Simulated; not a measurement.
# A SnSe2/CdBr2 heterostructure: alignment and tunnelling, part 4 of 4

Wanted: offsets, T(E) and decay with thickness for SnSe2/CdBr2. The lead is SnSe2 1T layers and the layer set into it CdBr2 1T layers, on a common net of side 3.84 Å (+0.0 % and -4.0 % against typed lattice constants near PBE's). Layer spacings come from each crystal relaxed along the normal on that net, and the joins take the mean spacing. The first steps treat the bulk crystals alone.

PBE+D3(BJ) DFT, plane waves, PAW files (the session's first sound run).

So far, slowest decay in the lead, at its filling level (Å⁻¹): step 6 (T(E) of the stack, stack SnSe2 12 / CdBr2 3, barrier …) 0.0624.

**8. Band offsets**

This step: Band offsets by the line-up of averaged potentials, PBE DFT, plane waves, PAW files.

The middles of both crystals in the thickest stack are taken as bulk-like. The averaged potential there ties each bulk run's band edges to one scale.

Input file align.yaml:

```yaml
offset:
  left: { bulk: { run: SnSe2.run }, window: [6.57, 14.642], period: 6.008 }
  right: { bulk: { run: CdBr2.run }, window: [25.749, 32.248], period: 6.499 }
  interface: { run: b6.run, axis: 3 }
```

The run is started by

```bash
$ dft align-bands align.yaml -- --threads 4 --pin off
```

Numbers of over 12 decimals in the logs are rounded to 6 here.

Output:

```text
valence offset -1.324 eV, conduction offset +1.148 eV (right less left)
  left: levels by pbe on the potential of pbe; from 6.57 to 14.64 Å its average varies by 0.0021 eV and climbs by +0.0000; the bulk's density to 0.00 %
  right: levels by pbe on the potential of pbe; from 25.75 to 32.25 Å its average varies by 0.0232 eV and climbs by +0.0109; the bulk's density to 0.00 %
  line-up -1.3647 eV
```

Run time: 0.07 s. Hardware: 4 threads of Intel Xeon Platinum 8488C (Sapphire Rapids), shared host.

This step gave:

| Quantity | Value |
| --- | --- |
| valence-band offset | -1.324 eV |
| conduction-band offset | 1.148 eV |
| line-up of the mean potentials | -1.365 eV |
| climb of the potential across the left window | 1.08e-6 eV |
| climb of the potential across the right window | 0.01089 eV |

The valence offset is -1.32 eV. Inside the windows the averaged potential varies by 0.023 eV at most, within the program's limit of 0.03 eV. By hand: the valence edge lies +1.118 eV from the mean potential in the first crystal and +1.159 eV in the second, and the means differ by -1.365 eV across the join, so the offset is (+1.159) − (+1.118) + (-1.365) = -1.324 eV.

**9. The alignment as a diagram**

This step: Band alignment, PBE DFT, plane waves, PAW files.

No new run: the edges on one scale.

The band alignment (eV, zero at the valence edge of the left side):

|  | conduction bottom | valence top |
| --- | --- | --- |
| SnSe2 (PBE) | 0.33 | 0.00 |
| CdBr2 (PBE) | 1.48 | -1.32 |

**10. Relaxing the interfaces**

This step: PBE+D3(BJ) DFT, plane waves, PAW files.

The stack is relaxed at a fixed cell, since the spacings at the joins were only estimated. The total length stays as laid. The atoms in the middle of the lead are held.

Input file input.yaml:

```yaml
crystal:
  lattice:
    - [3.84, 0.0, 0.0]
    - [-1.92, 3.3255375505, 0.0]
    - [0.0, 0.0, 37.0298875724]
  atoms:
    - { symbol: Se, position: [0.3333333333, 0.6666666667, 0.0] }
    - { symbol: Sn, position: [0.0, 0.0, 0.0430366924] }
    - { symbol: Se, position: [0.6666666667, 0.3333333333, 0.0860733848] }
    - { symbol: Se, position: [0.3333333333, 0.6666666667, 0.162246374] }
    - { symbol: Sn, position: [0.0, 0.0, 0.2052830664] }
    - { symbol: Se, position: [0.6666666667, 0.3333333333, 0.2483197588] }
    - { symbol: Se, position: [0.3333333333, 0.6666666667, 0.3244927479] }
    - { symbol: Sn, position: [0.0, 0.0, 0.3675294403] }
    - { symbol: Se, position: [0.6666666667, 0.3333333333, 0.4105661327] }
    - { symbol: Se, position: [0.3333333333, 0.6666666667, 0.4867391219] }
    - { symbol: Sn, position: [0.0, 0.0, 0.5297758143] }
    - { symbol: Se, position: [0.6666666667, 0.3333333333, 0.5728125067] }
    - { symbol: Br, position: [0.3333333333, 0.6666666667, 0.6539550566] }
    - { symbol: Cd, position: [0.0, 0.0, 0.6986526273] }
    - { symbol: Br, position: [0.6666666667, 0.3333333333, 0.7433501979] }
    - { symbol: Br, position: [0.3333333333, 0.6666666667, 0.8294623087] }
    - { symbol: Cd, position: [0.0, 0.0, 0.8741598794] }
    - { symbol: Br, position: [0.6666666667, 0.3333333333, 0.91885745] }
kpoints:
  mp_grid: { grid: [8, 8, 1] }
scf:
  occupations: { method: fixed }
  max_iter: 120
hamiltonian:
  xc: pbe
  dispersion: d3bj
relax:
  f_tol: 0.03
  max_steps: 40
  constraints: [{ sites: [3, 4, 5, 6, 7, 8] }]
output:
  forces: true
```

The run is started by

```bash
$ dft run input.yaml --threads 4 --pin off --max-ram 10240MiB --backend cpu --events-out ev --progress --plain --runs-dir out
```

Output:

```text
[...]
Crystal: 18 atoms, lattice volume = 472.874 Å³
Basis set: ecut = 420 eV, 9219 PW (Γ), exchange–correlation on 54×54×500 points (8 copies of the dense FFT grid, shifted against one another)
Bands: 152, of which v1, the nominal top of the filled ones, is band 126 counted from 1 (125 counted from 0)
Symmetry: 12 space group operations
[...]
k-points: 10 of 64
[...]
SCF iter   1: F=—  HF=-95506.031535 eV  |F-HF|=—  |Δ(HF+E_count)|=         —  Δρ=1.26e-3  dr2=1.41e-2  ethr=1.77e-3  ⟨swp⟩=4.6  Hψ=4536  notcnv=0  defer=232
[...]
SCF iter   6: F=-95506.030608 eV  HF=-95506.030606 eV  |F-HF|=1.83e-6  |Δ(HF+E_count)|=   1.55e-6  Δρ=3.09e-5  dr2=7.21e-6  ethr=8.93e-9  ⟨swp⟩=3.0  Hψ=5235  notcnv=0
SCF 1 converged in 6 iterations: F = -95506.030608 eV  dr2 = 7.21e-6
[...]
relax step   1: F+E_penalty+E_count = -95506.03060832 eV  Δ(F+E_penalty+E_count) = +0.000e0 eV  max|allowed force component| = 6.225e-2 eV/Å  Δτ_max = 0.0000 Å  (6 SCF iters, dr2 threshold 2.25e-5 eV, accepted)
[...]
SCF iter  10: F=-95505.994757 eV  HF=-95505.994756 eV  |F-HF|=6.68e-8  |Δ(HF+E_count)|=   4.28e-7  Δρ=2.47e-6  dr2=3.84e-8  ethr=3.97e-11  ⟨swp⟩=5.0  Hψ=5370  notcnv=0
SCF 2 converged in 10 iterations: F = -95505.994757 eV  dr2 = 3.84e-8
relax step   2: F+E_penalty+E_count = -95505.99475654 eV  Δ(F+E_penalty+E_count) = +3.585e-2 eV  max|allowed force component| = 1.619e-1 eV/Å  Δτ_max = 0.1715 Å  (10 SCF iters, rejected (line search))
SCF iter   1: F=—  HF=-95506.185789 eV  |F-HF|=—  |Δ(HF+E_count)|=         —  Δρ=1.17e-2  dr2=5.25e-1  ethr=2.09e-3  ⟨swp⟩=4.0  Hψ=3451  notcnv=0  defer=219
[...]
SCF iter  10: F=-95506.030060 eV  HF=-95506.030060 eV  |F-HF|=5.14e-8  |Δ(HF+E_count)|=   2.05e-7  Δρ=2.09e-6  dr2=2.40e-8  ethr=3.97e-11  ⟨swp⟩=4.9  Hψ=5279  notcnv=0
SCF 3 converged in 10 iterations: F = -95506.030060 eV  dr2 = 2.40e-8
relax step   3: F+E_penalty+E_count = -95506.03005958 eV  Δ(F+E_penalty+E_count) = +5.487e-4 eV  max|allowed force component| = 1.029e-1 eV/Å  Δτ_max = 0.0270 Å  (10 SCF iters, rejected (line search))
[...]
relax step   4: F+E_penalty+E_count = -95506.03244666 eV  Δ(F+E_penalty+E_count) = -1.838e-3 eV  max|allowed force component| = 1.973e-2 eV/Å  Δτ_max = 0.0131 Å  (7 SCF iters, accepted)
SCF iter   1: F=—  HF=-95506.037793 eV  |F-HF|=—  |Δ(HF+E_count)|=         —  Δρ=1.96e-3  dr2=1.33e-2  ethr=3.11e-5  ⟨swp⟩=4.9  Hψ=3181  notcnv=0  defer=240
[...]
SCF iter   8: F=-95506.033960 eV  HF=-95506.033960 eV  |F-HF|=3.90e-8  |Δ(HF+E_count)|=   1.50e-7  Δρ=2.51e-6  dr2=4.83e-8  ethr=3.97e-11  ⟨swp⟩=4.0  Hψ=5183  notcnv=0
SCF 5 converged in 8 iterations: F = -95506.033960 eV  dr2 = 4.83e-8
relax step   5: F+E_penalty+E_count = -95506.03395976 eV  Δ(F+E_penalty+E_count) = -1.513e-3 eV  max|allowed force component| = 1.484e-2 eV/Å  Δτ_max = 0.0347 Å  (8 SCF iters, accepted)
SCF converged after 8 iterations
Free energy (F): -95506.033960 eV
[...]
Internal energy: -95506.033960 eV  (E = F + TS)
E sigma→0 (E₀):  -95506.033960 eV
Fermi energy:    7.500658 eV
[...]
--- Forces (eV/Å), atoms counted from 1 ---
  atom   1  Se     0.00000000     0.00000000    -0.01294168
  atom   2  Sn     0.00000000    -0.00000000     0.01484141
  atom   3  Se     0.00000000    -0.00000000     0.00126510
  atom   4  Se     0.00000000     0.00000000     0.01166589
  atom   5  Sn     0.00000000    -0.00000000     0.00427551
  atom   6  Se     0.00000000    -0.00000000    -0.00694336
  atom   7  Se     0.00000000     0.00000000     0.00694336
  atom   8  Sn    -0.00000000     0.00000000    -0.00427551
  atom   9  Se     0.00000000    -0.00000000    -0.01166589
  atom  10  Se     0.00000000     0.00000000    -0.00126510
  atom  11  Sn    -0.00000000     0.00000000    -0.01484141
  atom  12  Se     0.00000000    -0.00000000     0.01294168
  atom  13  Br     0.00000000     0.00000000     0.00242755
  atom  14  Cd     0.00000000     0.00000000     0.00610253
  atom  15  Br    -0.00000000    -0.00000000    -0.00587666
  atom  16  Br     0.00000000     0.00000000     0.00587666
  atom  17  Cd    -0.00000000     0.00000000    -0.00610253
  atom  18  Br     0.00000000    -0.00000000    -0.00242755
  max |Σ_I F_I| component: 3.70e-17 eV/Å
--- Relaxed structure (5 steps of the walk, 3 accepted, 0 SCFs on fresh bases) ---
  F+E_penalty+E_count = -95506.03395976 eV   max|allowed force component| = 1.484e-2 eV/Å
  atoms:
    - { symbol: Se, position: [0.333333, 0.666667, 0.00129278] }
    - { symbol: Sn, position: [1.4060174807961342e-18, 0, 0.044174] }
    - { symbol: Se, position: [0.666667, 0.333333, 0.087200] }
    - { symbol: Se, position: [0.333333, 0.666667, 0.162246] }
    - { symbol: Sn, position: [0.0, 0.0, 0.205283] }
    - { symbol: Se, position: [0.666667, 0.333333, 0.248320] }
    - { symbol: Se, position: [0.333333, 0.666667, 0.324493] }
    - { symbol: Sn, position: [0.0, 0.0, 0.367529] }
    - { symbol: Se, position: [0.666667, 0.333333, 0.410566] }
    - { symbol: Se, position: [0.333333, 0.666667, 0.485613] }
    - { symbol: Sn, position: [-1.4060174807961342e-18, 0, 0.528638] }
    - { symbol: Se, position: [0.666667, 0.333333, 0.571520] }
    - { symbol: Br, position: [0.333333, 0.666667, 0.654510] }
    - { symbol: Cd, position: [6.102987001757412e-19, 0, 0.699146] }
    - { symbol: Br, position: [0.666667, 0.333333, 0.743817] }
    - { symbol: Br, position: [0.333333, 0.666667, 0.828995] }
    - { symbol: Cd, position: [-6.102987001757415e-19, 0, 0.873666] }
    - { symbol: Br, position: [0.666667, 0.333333, 0.918303] }
```

It took 33 s on 4 threads; peak memory 2 GiB.

The steps of the relaxation:

| step | energy less that of the first step (eV) | largest force component (eV/Å) |
| --- | --- | --- |
| 1 | 0.0000 | 0.0623 |
| 2 | 0.0359 | 0.1619 |
| 3 | 0.0005 | 0.1029 |
| 4 | -0.0018 | 0.0197 |
| 5 | -0.0034 | 0.0148 |

Relaxation steps 2, 3 were tried and not accepted.

The run keeps the 12 symmetry operations that it works with, so distortions that break them were not tested.

The atoms that moved most (Å):

| atom | dx | dy | dz | length |
| --- | --- | --- | --- | --- |
| Se12 | 0.000 | 0.000 | -0.048 | 0.048 |
| Se1 | 0.000 | 0.000 | 0.048 | 0.048 |
| Sn11 | 0.000 | 0.000 | -0.042 | 0.042 |
| Sn2 | 0.000 | 0.000 | 0.042 | 0.042 |
| Se10 | 0.000 | 0.000 | -0.042 | 0.042 |
| Se3 | 0.000 | 0.000 | 0.042 | 0.042 |
| Br13 | 0.000 | 0.000 | 0.021 | 0.021 |
| Br18 | 0.000 | 0.000 | -0.021 | 0.021 |

Numbers from this step:

```yaml
free_energy: -95506.0340 eV
fermi_energy: 7.501 eV
```

The largest force component on a free atom ends at 0.015 eV/Å.

**11. T(E) with relaxed joins**

This step: PBE DFT, plane waves, PAW files; ballistic transmission by layer matching, the first crystal as both leads.

T(E) again on the relaxed positions.

Input file input.yaml:

```yaml
crystal:
  lattice:
    - [3.84, 0.0, 0.0]
    - [-1.92, 3.3255375505, 0.0]
    - [0.0, 0.0, 37.0298875724]
  atoms:
    - { symbol: Se, position: [0.3333333333, 0.6666666667, 0.0012927795] }
    - { symbol: Sn, position: [0.0, 0.0, 0.0441740314] }
    - { symbol: Se, position: [0.6666666667, 0.3333333333, 0.087199839] }
    - { symbol: Se, position: [0.3333333333, 0.6666666667, 0.162246374] }
    - { symbol: Sn, position: [0.0, 0.0, 0.2052830664] }
    - { symbol: Se, position: [0.6666666667, 0.3333333333, 0.2483197588] }
    - { symbol: Se, position: [0.3333333333, 0.6666666667, 0.3244927479] }
    - { symbol: Sn, position: [0.0, 0.0, 0.3675294403] }
    - { symbol: Se, position: [0.6666666667, 0.3333333333, 0.4105661327] }
    - { symbol: Se, position: [0.3333333333, 0.6666666667, 0.4856126676] }
    - { symbol: Sn, position: [0.0, 0.0, 0.5286384752] }
    - { symbol: Se, position: [0.6666666667, 0.3333333333, 0.5715197272] }
    - { symbol: Br, position: [0.3333333333, 0.6666666667, 0.6545099368] }
    - { symbol: Cd, position: [0.0, 0.0, 0.6991463029] }
    - { symbol: Br, position: [0.6666666667, 0.3333333333, 0.7438171883] }
    - { symbol: Br, position: [0.3333333333, 0.6666666667, 0.8289953184] }
    - { symbol: Cd, position: [0.0, 0.0, 0.8736662038] }
    - { symbol: Br, position: [0.6666666667, 0.3333333333, 0.9183025699] }
kpoints:
  mp_grid: { grid: [8, 8, 1] }
scf:
  occupations: { method: fermi_dirac, width: 0.02585 }
  max_iter: 120
hamiltonian:
  xc: pbe
output:
  eigenvalues: true
  dos: null
  transmission:
    leads: [[4, 7]]
    kpoints: [[0.0, 0.0], [0.0, 0.4349]]
    e_range: [-1.67, 2.13]
    de: 0.05
  write_potential: true
  write_density: true
  volumetric_format: npy
checkpoint:
  write: relaxed.run
  compress: false
  write_wavefunctions: false
```

Output:

```text
[...]
Crystal: 18 atoms, lattice volume = 472.874 Å³
Basis set: ecut = 420 eV, 9219 PW (Γ)
Bands: 152, of which v1, the nominal top of the filled ones, is band 126 counted from 1 (125 counted from 0)
Symmetry: 12 space group operations
[...]
k-points: 10 of 64
[...]
SCF iter   1: F=—  HF=-95499.938836 eV  |F-HF|=—  |Δ(HF+E_count)|=         —  Δρ=1.28e-3  dr2=1.57e-2  ethr=1.77e-3  ⟨swp⟩=6.5  Hψ=5720  notcnv=0  defer=55
[...]
SCF iter   8: F=-95499.938680 eV  HF=-95499.938680 eV  |F-HF|=1.37e-7  |Δ(HF+E_count)|=   1.29e-6  Δρ=3.59e-6  dr2=6.33e-8  ethr=3.97e-11  ⟨swp⟩=8.9  Hψ=7308  notcnv=0
SCF 1 converged in 8 iterations: F = -95499.938680 eV  dr2 = 6.33e-8
[...]
transmission: 12 of 102 steps passed
transmission: 22 of 102 steps passed
[...]
transmission: 102 of 102 steps passed
SCF converged after 8 iterations
Free energy (F): -95499.938680 eV
[...]
Internal energy: -95499.938679 eV  (E = F + TS)
E sigma→0 (E₀):  -95499.938680 eV
Entropy (-TS):   -0.000001 eV (-0.000 meV/atom)
Fermi energy:    7.808063 eV
[...]
--- Band table (eV; the first three rows and the last of 10) ---
  k-point 0: bands = [... 122 lower, 7.2555, 7.2555, 7.3060, 7.3060, 8.4678, 8.9586, 9.3067, 9.7831, ... 22 higher]
  k-point 1: bands = [... 122 lower, 7.2340, 7.3482, 7.4190, 7.4735, 9.3996, 9.4711, 9.6123, 9.7539, ... 22 higher]
  k-point 2: bands = [... 122 lower, 7.1053, 7.2712, 7.3389, 7.3786, 8.7427, 8.9881, 9.2857, 9.5001, ... 22 higher]
  k-point 9: bands = [... 122 lower, 6.6611, 6.7993, 7.0221, 7.1259, 8.5882, 8.8834, 9.2498, 9.5218, ... 22 higher]
--- Transmission ---
  basis      : 109 plane waves across, 51 finite elements along
  points     : 2, as listed
[...]
channels       : 0.000000e0 a spin
[...]
slowest decay  : 0.0623 /Å at (0.0000, 0.0000)
  junction   : crystal 0 to crystal 0, 10.61 to 41.63 Å
    transmission   : 0.000000e0 a spin
[...]
```

Elapsed: 15 s, on 4 threads; peak memory 2 GiB; 58 s of CPU time.

The run converged, but its result is set aside: the leads' potential steps by 206 meV from one period to the next, far too much for a lead.

**12. Band offsets on the relaxed joins**

This step: Band offsets by the line-up of averaged potentials, PBE DFT, plane waves, PAW files.

The spacings at the joins set the interface dipole, so the alignment is repeated on the relaxed stack.

Input file align.yaml:

```yaml
offset:
  left: { bulk: { run: SnSe2.run }, window: [6.57, 14.642], period: 6.008 }
  right: { bulk: { run: CdBr2.run }, window: [25.749, 32.248], period: 6.499 }
  interface: { run: relaxed.run, axis: 3 }
```

The run is started by

```bash
$ dft align-bands align.yaml -- --threads 4 --pin off
```

Output:

```text
valence offset -1.353 eV, conduction offset +1.118 eV (right less left)
[...]
line-up -1.3943 eV
  of the cell's run: the potential's macroscopic average varies by 0.0492 eV from 6.570 to 14.642 Å, more than 0.03 eV: the crystal is too thin there to have an interior, or the window reaches out of it, or the period is not the layers'; the potential's macroscopic average varies by 0.0749 eV from 25.749 to 32.248 Å, more than 0.03 eV: the crystal is too thin there to have an interior, or the window reaches out of it, or the period is not the layers'
```

Run time: 0.07 s. Hardware: 4 threads.

Numbers from this step:

```yaml
valence_band_offset: -1.353 eV
conduction_band_offset: 1.118 eV
line_up_of_the_mean_potentials: -1.394 eV
climb_of_the_potential_across_the_left_window: -1.86e-5 eV
climb_of_the_potential_across_the_right_window: 0.005983 eV
```

The valence offset is -1.35 eV. The program warns that the averaged potential varies by up to 0.075 eV inside a window, over its limit of 0.03 eV, so these middles are not quite bulk-like. By hand: the valence edge lies +1.118 eV from the mean potential in the first crystal and +1.159 eV in the second, and the means differ by -1.394 eV across the join, so the offset is (+1.159) − (+1.118) + (-1.394) = -1.353 eV.

**13. A check of the settings**

This step: PBE DFT, plane waves, PAW files; ballistic transmission by layer matching, the first crystal as both leads; changed: output.transmission.leads = [[0, 7], [1, 14]].

System of this step: SnSe2 (12) / CdBr2 (3). The cell holds 15 atoms: 8 Se, 4 Sn, 2 Br and 1 Cd. Cell: a = 3.840 Å, b = 3.840 Å, c = 30.531 Å, α = 90.0°, β = 90.0°, γ = 120.0°. Regions: 0: SnSe2, 12 atoms (8 Se and 4 Sn); 1: CdBr2, 3 atoms (2 Br and 1 Cd). The structure's axis is c.

This run repeats an earlier one, its twin (the barrier run, SnSe2 12 / CdBr2 3), with one setting changed (output.transmission.leads; files written aside). The setting was drawn as a possible misstep, on purpose. Where the input is shown as a difference, that is against the step before, not the twin.

Input file input.yaml:

```yaml
crystal:
  lattice:
    - [3.84, 0.0, 0.0]
    - [-1.92, 3.3255375505, 0.0]
    - [0.0, 0.0, 30.5308737598]
  atoms:
    - { symbol: Se, position: [0.3333333333, 0.6666666667, 0.0] }
    - { symbol: Sn, position: [0.0, 0.0, 0.0521977816] }
    - { symbol: Se, position: [0.6666666667, 0.3333333333, 0.1043955632] }
    - { symbol: Se, position: [0.3333333333, 0.6666666667, 0.1967832639] }
    - { symbol: Sn, position: [0.0, 0.0, 0.2489810455] }
    - { symbol: Se, position: [0.6666666667, 0.3333333333, 0.3011788271] }
    - { symbol: Se, position: [0.3333333333, 0.6666666667, 0.3935665277] }
    - { symbol: Sn, position: [0.0, 0.0, 0.4457643093] }
    - { symbol: Se, position: [0.6666666667, 0.3333333333, 0.4979620909] }
    - { symbol: Se, position: [0.3333333333, 0.6666666667, 0.5903497916] }
    - { symbol: Sn, position: [0.0, 0.0, 0.6425475732] }
    - { symbol: Se, position: [0.6666666667, 0.3333333333, 0.6947453548] }
    - { symbol: Br, position: [0.3333333333, 0.6666666667, 0.7931604715] }
    - { symbol: Cd, position: [0.0, 0.0, 0.8473726774] }
    - { symbol: Br, position: [0.6666666667, 0.3333333333, 0.9015848833] }
kpoints:
  mp_grid: { grid: [8, 8, 1] }
scf:
  occupations: { method: fermi_dirac, width: 0.02585 }
  max_iter: 120
hamiltonian:
  xc: pbe
output:
  eigenvalues: true
  transmission:
    leads: [[0, 7], [1, 14]]
    kpoints: [[0.0, 0.0], [0.0, 0.4349]]
    e_range: [-1.67, 2.13]
    de: 0.05
  write_potential: true
  write_density: true
  volumetric_format: npy
```

The run is started by

```bash
$ dft run input.yaml --threads 4 --pin off --max-ram 10240MiB --backend cpu --events-out ev --progress --plain --runs-dir out
```

Output:

```text
Error: inconsistent input (output.transmission.leads, crystal): the sites of the lead [0, 7] differ in their species, or no multiple of their step up to half the cell repeats the moments and Hubbard potentials there.
List the leads and leave barriers out. Name each by two sites of one ion a step apart, counted from 0. A search, which can't tell a lead from a barrier or a film with its gap, finds:
  [4, 7]  Se2Sn1, period 6.0080 Å from a height of 4.60 Å
```

Run time: 0.06 s. Hardware: 4 threads; peak memory 0.14 GiB.

The program refused the input before any cycle.

The program's message: “Error: inconsistent input (output.transmission.leads, crystal): the sites of the lead [0, 7] differ in their species, or no multiple of their step up to half the cell repeats the moments and Hubbard p …”

The change that led to it: output.transmission.leads = [[0, 7], [1, 14]].

**14. Results**

| Property | Result |
| --- | --- |
| valence-band offset (barrier less lead) | -1.32 eV |
| conduction-band offset (barrier less lead) | 1.15 eV |
| valence-band offset, relaxed joins | -1.35 eV |
| conduction-band offset, relaxed joins | 1.12 eV |

What this shows: On joins as laid the valence offset is -1.32 eV and the conduction offset +1.15 eV. The second crystal's gap straddles the lead's (type I), so it is a barrier for electrons and for holes. The offsets join the lowest edges, whatever their valley, so carriers of one wavevector can meet a higher barrier. On relaxed joins the offsets are -1.35 and +1.12 eV, of the same type. A semilocal functional narrows gaps, and that error enters the offsets. The transmission is the mean over the listed wavevectors alone, without spin-orbit coupling.

[Logs are printed without paths, hosts, clocks, repeated set-up lines and the standing remarks that a program may print on its own settings, such as how far it seeks lower states.]

[Hosts, paths, dates, database ids (printed as entryN), source tags and the programs' standing remarks are cut or masked in the printed files.]
